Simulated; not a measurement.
## AgF (model cell, started as layered BN type), mode at q = (0, -0.5, 0) of 24.1i cm⁻¹, pattern of space group no. 62: energy from the parent against largest atomic shift, fitted and tested on a withheld row

System: AgF (model cell, started as layered BN type), mode at q = (0, -0.5, 0) of 24.1i cm⁻¹, pattern of space group no. 62, 4 Ag and 4 F in the cell. Cell as run: a = 4.102, b = 4.822, c = 7.105 Å, angles 90.0, 90.0, 90.0°, 8 atoms. From the study “AgF (model cell, started as layered BN type): a soft mode frozen in”.

Method: DFT PBEsol, scalar-relativistic, plane waves, PAW. Settings shared by all rows: cutoff 420 eV, Methfessel-Paxton occupations, smearing width 0.15 eV. How so shallow a well moves with the k mesh was not tested. Each path keeps the symmetry of its pattern, so a lower phase may lie along a pattern not tried. The q mesh stands for a supercell only 8.2 Å across, so branches between the solved wavevectors are rough. The starting cell was built on a prototype and not taken from a measurement, so the phase need not exist.

Computed values, one withheld:

```
largest atomic shift (Å)  energy from the parent (meV/atom)
                       0                               0.00
                    0.04                              -0.09
                    0.08                              -0.34
                    0.14                              -0.80
                    0.22                              -0.74
                    0.32                                  ?
                    0.45                              22.69
```

**Question.** Choose a law, fit it, and give the withheld energy from the parent (largest atomic shift = 0.32 Å).

**Law.** Measured from the parent, where it is zero, the energy is expanded in even powers of the amplitude, as for a mode whose two signs are alike. In symbols, E = c2 u² + c4 u⁴ + c6 u⁶, with energy from the parent in meV/atom.

**Fit.** Least squares on 5 rows gives c2 = -58.5918, c4 = 911.091 and c6 = -337.869.

```
largest atomic shift (Å)  computed     fit  computed − fit
                    0.04     -0.09  -0.091           0.001
                    0.08     -0.34  -0.338          -0.002
                    0.14     -0.80  -0.801           0.001
                    0.22     -0.74  -0.740           0.000
                    0.45     22.69  22.690           0.000
```

The quadratic term is negative, so the parent is unstable along this mode; the fit's minimum lies at u = 0.181 Å, 0.954 meV/atom down.

**Prediction.** At largest atomic shift = 0.32 Å the law predicts 3.191 meV/atom. The computed value is 3.23 meV/atom, 0.039 above the prediction. The row lies between fitted rows, so this is an interpolation. The miss is 31 times the rms residual of the fit, 0.001.

Measured cost of this study's runs, whether or not they are used above (PBEsol, AgF, cutoff 420 eV), all on 4 threads of Arm Neoverse V2, shared host:

| run | atoms | k-mesh | q-mesh | runs | wall time |
| --- | --- | --- | --- | --- | --- |
| SCF | 4 | 6×6×4 | – | 1 | 0.74 s |
| cell relaxation | 4 | 12×12×6 | – | 1 | 26 s |
| cell relaxation | 4 | 12×12×8 | – | 3 | 5.7 to 45 s each |
| SCF | 4 | 12×12×8 | – | 1 | 2.4 s |
| DFPT phonons | 4 | 12×12×8 | – | 2 | 62 to 88 s each |
| DFPT phonons | 4 | 12×12×8 | 2×2×2 | 1 | 6.1 min |
| SCF | 8 | 8×6×6 | – | 15 | 8.5 to 9.6 s each |
| cell relaxation | 8 | 8×6×6 | – | 1 | 4.5 min |

[Logs are printed without paths, hosts, clocks, repeated set-up lines and the standing remarks that a program may print on its own settings, such as how far it seeks lower states.]

[Hosts, paths, dates, database ids (printed as entryN), source tags and the programs' standing remarks are cut or masked in the printed files.]
